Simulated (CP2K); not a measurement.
## Inner-shell spectrum of propylene carbonate

Where do the core excitations of propylene carbonate lie (O K edge), and which settings decide that?

Program: CP2K 2026.2. Level of theory: linear-response TDDFT with core-valence separation, all-electron GAPW. Results are calculated unless marked as measured.

## 1. The structure

Bond lengths: C1–C2 1.515 Å, C2–C3 1.499 Å, C3–O4 1.417 Å, O4–C5 1.367 Å, C5–O6 1.219 Å, C2–O7 1.418 Å, C5–O7 1.367 Å, C1–H8 1.096 Å, C1–H9 1.095 Å, C1–H10 1.094 Å, C2–H11 1.097 Å, C3–H12 1.094 Å, C3–H13 1.096 Å. Angles: C1–C2–C3 113.6°, C1–C2–O7 110.8°, C1–C2–H11 110.1°, C3–C2–O7 102.4°, C3–C2–H11 111.5°, O7–C2–H11 108.0°, C2–C1–H8 111.2°, C2–C1–H9 110.3°, C2–C1–H10 111.2°, H8–C1–H9 106.5°, H8–C1–H10 108.8°, H9–C1–H10 108.7°, C2–C3–O4 102.5°, C2–C3–H12 112.4°.

## 2. Geometry

The start structure is a rough guess, built from the bonding pattern.

File run.inp:

```
&GLOBAL
  PROJECT mol
  RUN_TYPE GEO_OPT
  PRINT_LEVEL LOW
  PREFERRED_DIAG_LIBRARY SCALAPACK
&END GLOBAL
&MOTION
  &GEO_OPT
    OPTIMIZER BFGS
    MAX_ITER 60
    MAX_FORCE 6.0E-4
    MAX_DR 6.0E-3
    RMS_DR 3.0E-3
  &END GEO_OPT
&END MOTION
&FORCE_EVAL
  &DFT
    BASIS_SET_FILE_NAME BASIS_MOLOPT_UZH
    POTENTIAL_FILE_NAME POTENTIAL_UZH
    CHARGE 0
    &MGRID
      CUTOFF 320
      REL_CUTOFF 40
    &END MGRID
    &SCF
      EPS_SCF 1.0E-6
      MAX_SCF 60
    &END SCF
    &XC
      &XC_FUNCTIONAL PBE
      &END XC_FUNCTIONAL
    &END XC
  &END DFT
  &SUBSYS
    &CELL
      ABC 12 12 12
      PERIODIC XYZ
    &END CELL
    &TOPOLOGY
      &CENTER_COORDINATES
      &END CENTER_COORDINATES
    &END TOPOLOGY
    &COORD
      C     1.655000    0.054500    0.265700
      C     0.296900    0.135800   -0.400900
      C    -0.627500   -0.980500   -0.019100
      O    -1.905000   -0.391900   -0.187700
      C    -1.739200    0.952500   -0.001400
      O    -2.652600    1.750800    0.115600
      O    -0.412900    1.282200    0.039300
      H     1.561500    0.064300    1.357200
      H     2.261800    0.926000   -0.002200
      H     2.190300   -0.851200   -0.034400
      H     0.413900    0.207600   -1.489000
      H    -0.516300   -1.853700   -0.668200
      H    -0.526000   -1.296500    1.025100
    &END COORD
    &KIND C
      BASIS_SET TZV2P-MOLOPT-PBE-GTH-q4
      POTENTIAL GTH-PBE-q4
    &END KIND
    &KIND O
      BASIS_SET TZV2P-MOLOPT-PBE-GTH-q6
      POTENTIAL GTH-PBE-q6
    &END KIND
    &KIND H
      BASIS_SET TZV2P-MOLOPT-PBE-GTH-q1
      POTENTIAL GTH-PBE-q1
    &END KIND
  &END SUBSYS
&END FORCE_EVAL
```

Launch:

```
$ OMP_NUM_THREADS=2 cp2k.psmp -i run.inp -o run.out
```

Numbers of over 12 decimals in the logs are rounded to 6 here.

What it wrote:

```text
 [... set-up and first SCF ...]
    17 DIIS/Diag.  0.16E-05    1.3     0.00000075       -74.3991568314 -6.41E-12
  *** SCF run converged in    17 steps ***
  Electronic density on regular grids:        -40.0000000019       -0.0000000019
  Core density on regular grids:               39.9999999979       -0.0000000021
  Total charge density on r-space grids:       -0.0000000040
  Total charge density g-space grids:          -0.0000000040
  Overlap energy of the core charge distribution:               2.08837e-06
[...]
Total charge density on r-space grids:        0.0000000961
  Total charge density g-space grids:           0.0000000961
  Overlap energy of the core charge distribution:               2.12729e-06
  Self energy of the core charge distribution:               -186.389688
  Core Hamiltonian energy:                                     55.231833
  Hartree energy:                                              76.388109
  Exchange-correlation energy:                                -19.634465
  Total energy:                                               -74.404209
 ENERGY| Total FORCE_EVAL ( QS ) energy [hartree]            -74.404209
```

The job ended after 8.9 min (2 threads of Intel Xeon Platinum 8375C at 2.90GHz (Ice Lake), shared host; peak memory 1 GiB).

The optimisation converged. Bond lengths (Å): C1–C2 1.512, C2–C3 1.533, C2–O7 1.462, C3–O4 1.450, O4–C5 1.378, C5–O6 1.202, C5–O7 1.373, C–H 1.095 to 1.101.

## 3. O K edge, PBEh(45%), aug-cc-pVDZ

One atom of each bonding pattern is excited: O4 (bonded to 2 C), O6 (bonded to C) and O7 (bonded to 2 C).

File run.inp:

```
&GLOBAL
  PROJECT mol
  RUN_TYPE ENERGY
  PRINT_LEVEL LOW
  PREFERRED_DIAG_LIBRARY SCALAPACK
&END GLOBAL
&FORCE_EVAL
  &DFT
    BASIS_SET_FILE_NAME EMSL_BASIS_SETS
    POTENTIAL_FILE_NAME POTENTIAL
    AUTO_BASIS RI_XAS MEDIUM
    CHARGE 0
    &MGRID
      CUTOFF 300
      REL_CUTOFF 50
      NGRIDS 5
    &END MGRID
    &QS
      METHOD GAPW
    &END QS
    &POISSON
      PERIODIC NONE
      PSOLVER WAVELET
    &END POISSON
    &SCF
      SCF_GUESS ATOMIC
      EPS_SCF 1.0E-07
      MAX_SCF 60
    &END SCF
    &XC
      &XC_FUNCTIONAL
        &HYB_GGA_XC_PBEH
          _BETA 0.45
        &END HYB_GGA_XC_PBEH
      &END XC_FUNCTIONAL
      &HF
        FRACTION 0.45
        &MEMORY
          MAX_MEMORY 6000
        &END MEMORY
      &END HF
    &END XC
    &XAS_TDP
      &DONOR_STATES
        DEFINE_EXCITED BY_INDEX
        ATOM_LIST 4 6 7
        STATE_TYPES 1s 1s 1s
        N_SEARCH 7
        LOCALIZE
      &END DONOR_STATES
      TAMM_DANCOFF T
      N_EXCITED 30
      GRID O 150 200
      &KERNEL
        RI_REGION 3
        &XC_FUNCTIONAL
          &HYB_GGA_XC_PBEH
            _BETA 0.45
          &END HYB_GGA_XC_PBEH
        &END XC_FUNCTIONAL
        &EXACT_EXCHANGE
          FRACTION 0.45
        &END EXACT_EXCHANGE
      &END KERNEL
    &END XAS_TDP
    &LOCALIZE
    &END LOCALIZE
  &END DFT
  &SUBSYS
    &CELL
      ABC 13 13 13
      PERIODIC NONE
    &END CELL
    &TOPOLOGY
      &CENTER_COORDINATES
      &END CENTER_COORDINATES
    &END TOPOLOGY
    &COORD
      C     1.645085    0.058038    0.402571
      C     0.356833    0.148951   -0.384248
      C    -0.627541   -1.008274   -0.176709
      O    -1.930347   -0.373543   -0.214463
      C    -1.759887    0.975800    0.007241
      O    -2.659694    1.761285    0.144375
      O    -0.427266    1.303946    0.050718
      H     1.441414   -0.065379    1.474201
      H     2.252658    0.959841    0.260167
      H     2.232386   -0.804210    0.056097
      H     0.563142    0.296826   -1.456042
      H    -0.586514   -1.763687   -0.968790
      H    -0.500269   -1.489594    0.804880
    &END COORD
    &KIND C
      BASIS_SET aug-cc-pVDZ
      POTENTIAL ALL
    &END KIND
    &KIND O
      BASIS_SET aug-cc-pVDZ
      POTENTIAL ALL
    &END KIND
    &KIND H
      BASIS_SET aug-cc-pVDZ
      POTENTIAL ALL
    &END KIND
  &END SUBSYS
&END FORCE_EVAL
```

What it wrote:

```text
[banner, memory and clock lines left out]
 [... set-up lines ...]
 [... banner ...]
 TOTAL NUMBERS AND MAXIMUM NUMBERS
  Total number of            - Atomic kinds:                                   3
                             - Atoms:                                         13
                             - Shell sets:                                    86
                             - Shells:                                        93
                             - Primitive Cartesian functions:                161
                             - Cartesian basis functions:                    229
                             - Spherical basis functions:                    215
  Maximum angular momentum of the orbital basis functions:                     2
 SCF PARAMETERS         Density guess:                                    ATOMIC
                        max_scf:                                              60
                        max_scf_history:                                       0
                        max_diis:                                              4
                        eps_scf:                                        1.00E-07
                        eps_scf_history:                                0.00E+00
                        eps_diis:                                       1.00E-01
                        eps_eigval:                                     1.00E-05
                        level_shift [a.u.]:                             0.000000
                        Mixing method:                           DIRECT_P_MIXING
                        No outer SCF
 Extrapolation method: initial_guess
 Number of electrons:                                                         54
 Number of occupied orbitals:                                                 27
 Number of molecular orbitals:                                                27
 Number of orbital functions:                                                215
 Number of independent orbital functions:                                    215
 SCF WAVEFUNCTION OPTIMIZATION
  Step     Update method      Time    Convergence         Total energy    Change
     1 P_Mix/Diag. 0.40E+00   22.3     0.64462434      -383.2395126354 -3.83E+02
     2 P_Mix/Diag. 0.40E+00    4.1     0.35927496      -382.2449775941  9.95E-01
     3 P_Mix/Diag. 0.40E+00    4.0     0.18033014      -381.8032112989  4.42E-01
     4 P_Mix/Diag. 0.40E+00    4.0     0.11296650      -381.5970380574  2.06E-01
     5 P_Mix/Diag. 0.40E+00    4.1     0.07064807      -381.4951816187  1.02E-01
     6 DIIS/Diag.  0.42E-02    3.9     0.04806189      -381.4421725957  5.30E-02
     7 DIIS/Diag.  0.15E-02    4.0     0.00028026      -381.3747444940  6.74E-02
     8 DIIS/Diag.  0.18E-02    4.2     0.00147650      -381.3747418951  2.60E-06
     9 DIIS/Diag.  0.75E-03    3.9     0.00048143      -381.3747500923 -8.20E-06
    10 DIIS/Diag.  0.22E-03    4.0     0.00010184      -381.3747506212 -5.29E-07
    11 DIIS/Diag.  0.81E-04    4.0     0.00004612      -381.3747506553 -3.41E-08
    12 DIIS/Diag.  0.38E-04    4.1     0.00001065      -381.3747506574 -2.10E-09
    13 DIIS/Diag.  0.48E-05    4.0     0.00000246      -381.3747506580 -6.37E-10
    14 DIIS/Diag.  0.27E-05    4.1     0.00000117      -381.3747506581 -3.46E-11
    15 DIIS/Diag.  0.18E-05    4.0     0.00000062      -381.3747506581 -7.39E-12
    16 DIIS/Diag.  0.97E-06    4.0     0.00000054      -381.3747506581 -2.05E-12
    17 DIIS/Diag.  0.79E-06    4.0     0.00000024      -381.3747506581  1.71E-13
    18 DIIS/Diag.  0.13E-06    4.1     0.00000004      -381.3747506581 -1.71E-13
  *** SCF run converged in    18 steps ***
  Electronic density on regular grids:        -40.9893774328       13.0106225672
  Core density on regular grids:               54.0000000000       -0.0000000000
  Hard and soft densities (Lebedev):         -254.2434614879     -241.2328382734
  Total Rho_soft + Rho1_hard - Rho1_soft      -54.0000006473
  Total charge density (r-space):              -0.0000006473
  Total Rho_soft + Rho0_soft (g-space):        -0.0000007497
  Overlap energy of the core charge distribution:               6.72174e-06
  Self energy of the core charge distribution:               -343.644191
  Core Hamiltonian energy:                                    -45.935888
  Hartree energy:                                             114.300449
  Exchange-correlation energy:                                -11.964886
  Hartree-Fock Exchange energy:                               -21.386147
  GAPW| Exc from hard and soft atomic rho1:                   -15.946963
  GAPW| local Eh = 1 center integrals:                        -56.797131
  Total energy:                                              -381.374751
  !===========================================================================!
  !                              XAS TDP                                      !
  !    Starting TDDFPT driven X-rays absorption spectroscopy calculations     !
  !===========================================================================!
  # Create and initialize the XAS_TDP environment
 LOCALIZE| The spread relative to a set of orbitals is computed
 LOCALIZE| Orbitals to be localized: Those with index between          1 and        7
 LOCALIZE| Spread defined by the Berry phase operator
 LOCALIZE| Optimal unitary transformation generated by Jacobi algorithm
  XAS_TDP| Reference calculation: Restricted Closed-Shell Kohn-Sham
  XAS_TDP| Tamm-Dancoff Approximation (TDA): On
  XAS_TDP| Transition Dipole Representation: VELOCITY
  XAS_TDP| EPS_PGF_XAS: 1.0E-05 (= EPS_PGF_ORB)
  XAS_TDP| EPS_FILTER: 1.0E-10
  XAS_TDP| Radial Grid(s) Info: Kind,  na,  nr
                                   O, 150, 200
  XAS_TDP| RI Region's Radius:  3.00 Ang
  XAS_TDP| XC Kernel Functional(s) used for the kernel:
 [... set-up lines ...]
  XAS_TDP| Exact Exchange Kernel: Yes
  EXACT_EXCHANGE| Scale: 0.450
  EXACT_EXCHANGE| Potential : Coulomb
  EXACT_EXCHANGE| EPS_SCREENING: 1.0E-08
  XAS_TDP| Overlap matrix occupation:  1.00
  # Localizing core orbitals for better identification
    Spread Functional     sum_in -w_i ln(|z_in|^2)    sum_in w_i(1-|z_in|^2)
                          sum_in w_i(1-|z_in|^2)/n
    Initial Spread (Berry) :                 0.5612785057        0.5607482914
                                             0.0801068988
    Localization by iterative Jacobi rotation
    Localization  for spin   1 converged in      2 iterations
    Spread Functional     sum_in -w_i ln(|z_in|^2)    sum_in w_i(1-|z_in|^2)
                          sum_in w_i(1-|z_in|^2)/n
    Total Spread (Berry) :                   0.5540123363        0.5534969524
                                             0.0790709932
  # Diagonalize localized MOs wrt the KS matrix in the subspace of each excited
    atom for better donor state identification.
  # Assign the relevant subset of the    7  lowest energy MOs to excited atoms
                    Associated    Associated        Distance to   MO spread (Ang^2)
  Spin  MO index    atom index     atom kind    MO center (Ang)   -w_i ln(|z_ij|^2)
     1         1             4             O          1.191E-04           1.498E-02
     1         2             7             O          1.165E-04           1.498E-02
     1         3             6             O          1.377E-04           1.498E-02
  # Integrating the xc kernel on the atomic grids ...
      Excited atom, natoms in RI_REGION:
                 4                    9
                 6                    4
                 7                   11
  # Computing the RI 3-center Coulomb integrals ...
  # Computing the RI 3-center Exchange integrals for batch    1(/   2) of 2 atoms of kind: O
  # Start of calculations for donor state of type 1s for atom   6 of kind O
    The following localized MO(s) have been associated with the donor state(s)
    based on the overlap with the components of a minimal STO basis:
                                             Spin   MO index     overlap(sum)
                                                1          3          0.99576
    The next best overlap for spin 1 is 0.00000 for MO with index    1
    Mulliken population analysis retricted to the associated MO(s) yields:
                                                  Spin  MO index     charge
                                                     1         3      0.996
    Calculations done:
    First singlet XAS excitation energy (eV):                528.196706
  # Start of calculations for donor state of type 1s for atom   7 of kind O
    The following localized MO(s) have been associated with the donor state(s)
    based on the overlap with the components of a minimal STO basis:
                                             Spin   MO index     overlap(sum)
                                                1          2          0.99605
    The next best overlap for spin 1 is 0.00000 for MO with index    1
    Mulliken population analysis retricted to the associated MO(s) yields:
                                                  Spin  MO index     charge
                                                     1         2      0.996
    Calculations done:
    First singlet XAS excitation energy (eV):                531.898510
  # Computing the RI 3-center Exchange integrals for batch    2(/   2) of 1 atoms of kind: O
  # Start of calculations for donor state of type 1s for atom   4 of kind O
    The following localized MO(s) have been associated with the donor state(s)
    based on the overlap with the components of a minimal STO basis:
                                             Spin   MO index     overlap(sum)
                                                1          1          0.99634
    The next best overlap for spin 1 is 0.00000 for MO with index    1
    Mulliken population analysis retricted to the associated MO(s) yields:
                                                  Spin  MO index     charge
                                                     1         1      0.997
    Calculations done:
    First singlet XAS excitation energy (eV):                531.973838
  !===========================================================================!
  !     End of TDDFPT driven X-rays absorption spectroscopy calculations      !
  !===========================================================================!
 ENERGY| Total FORCE_EVAL ( QS ) energy [hartree]           -381.374751
```

Elapsed: 1.8 min, on 2 threads; peak memory 2.3 GiB; 3.2 min of CPU time.

215 basis functions. The leading line of an atom is its first one with 35 % of the strongest within 2.5 eV of its lowest line over the strength cut. The first lines with a strength over 0.0015, states within 0.01 eV together:

| atom | energy (eV) | states | strength, one atom |
| --- | --- | --- | --- |
| O4 (bonded to 2 C) | 531.97 | 1 | 0.0164 |
|  | 532.05 | 1 | 0.0284 |
|  | 532.95 | 1 | 0.0052 |
|  | 533.84 | 1 | 0.0170 |
|  | 534.08 | 1 | 0.0075 |
|  | 534.62 | 1 | 0.0020 |
|  | 534.76 | 1 | 0.0086 |
| O6 (bonded to C) | 528.20 | 1 | 0.0385 |
|  | 532.99 | 1 | 0.0019 |
|  | 533.07 | 1 | 0.0032 |
|  | 533.10 | 1 | 0.0027 |
|  | 533.14 | 1 | 0.0045 |
|  | 534.76 | 1 | 0.0015 |
|  | 534.92 | 1 | 0.0021 |
| O7 (bonded to 2 C) | 531.90 | 1 | 0.0162 |
|  | 532.18 | 1 | 0.0313 |
|  | 532.94 | 1 | 0.0051 |
|  | 533.65 | 1 | 0.0047 |
|  | 533.70 | 1 | 0.0102 |
|  | 533.86 | 1 | 0.0015 |
|  | 534.56 | 1 | 0.0158 |

On this uncorrected scale the thresholds (GW2X ionisation energy less its shift, from the run below) lie at O4 534.9, O6 532.8 and O7 534.8 eV; lines above them are discretised continuum.

Broadened with Gaussians of full width 0.5 eV, alike atoms added (oscillator strength per eV; rows of zeros left out):

| E (eV) | sum | O4 | O6 | O7 |
| --- | --- | --- | --- | --- |
| 527.75 | 0.008 | 0.000 | 0.008 | 0.000 |
| 528.00 | 0.047 | 0.000 | 0.047 | 0.000 |
| 528.25 | 0.070 | 0.000 | 0.070 | 0.000 |
| 528.50 | 0.026 | 0.000 | 0.026 | 0.000 |
| 528.75 | 0.002 | 0.000 | 0.002 | 0.000 |
| 531.00 | 0.001 | 0.000 | 0.001 | 0.000 |
| 531.25 | 0.002 | 0.000 | 0.002 | 0.000 |
| 531.50 | 0.012 | 0.004 | 0.002 | 0.006 |
| 531.75 | 0.071 | 0.037 | 0.002 | 0.031 |
| 532.00 | 0.152 | 0.083 | 0.002 | 0.068 |
| 532.25 | 0.113 | 0.048 | 0.001 | 0.064 |
| 532.50 | 0.030 | 0.008 | 0.001 | 0.021 |
| 532.75 | 0.022 | 0.006 | 0.008 | 0.008 |
| 533.00 | 0.041 | 0.009 | 0.022 | 0.009 |
| 533.25 | 0.030 | 0.004 | 0.019 | 0.007 |
| 533.50 | 0.035 | 0.010 | 0.005 | 0.020 |
| 533.75 | 0.065 | 0.034 | 0.001 | 0.029 |
| 534.00 | 0.053 | 0.038 | 0.002 | 0.013 |
| 534.25 | 0.033 | 0.017 | 0.004 | 0.012 |
| 534.50 | 0.052 | 0.013 | 0.008 | 0.031 |
| 534.75 | 0.063 | 0.024 | 0.013 | 0.026 |
| 535.00 | 0.050 | 0.022 | 0.015 | 0.013 |
| 535.25 | 0.037 | 0.014 | 0.011 | 0.012 |
| 535.50 | 0.028 | 0.009 | 0.011 | 0.008 |
| 535.75 | 0.024 | 0.006 | 0.011 | 0.007 |
| 536.00 | 0.024 | 0.006 | 0.008 | 0.010 |
| 536.25 | 0.024 | 0.009 | 0.005 | 0.009 |
| 536.50 | 0.029 | 0.009 | 0.007 | 0.013 |
| 536.75 | 0.023 | 0.007 | 0.005 | 0.011 |
| 537.00 | 0.019 | 0.008 | 0.006 | 0.005 |
| 537.25 | 0.024 | 0.009 | 0.010 | 0.004 |

(Continued in part 2 of 3.)

[Banner, clock and machine lines of the logs are left out without a mark of their own.]

[Logs are printed without paths, hosts, clocks, repeated set-up lines and the standing remarks that a program may print on its own settings, such as how far it seeks lower states.]

[Hosts, paths, dates, database ids (printed as entryN), source tags and the programs' standing remarks are cut or masked in the printed files.]
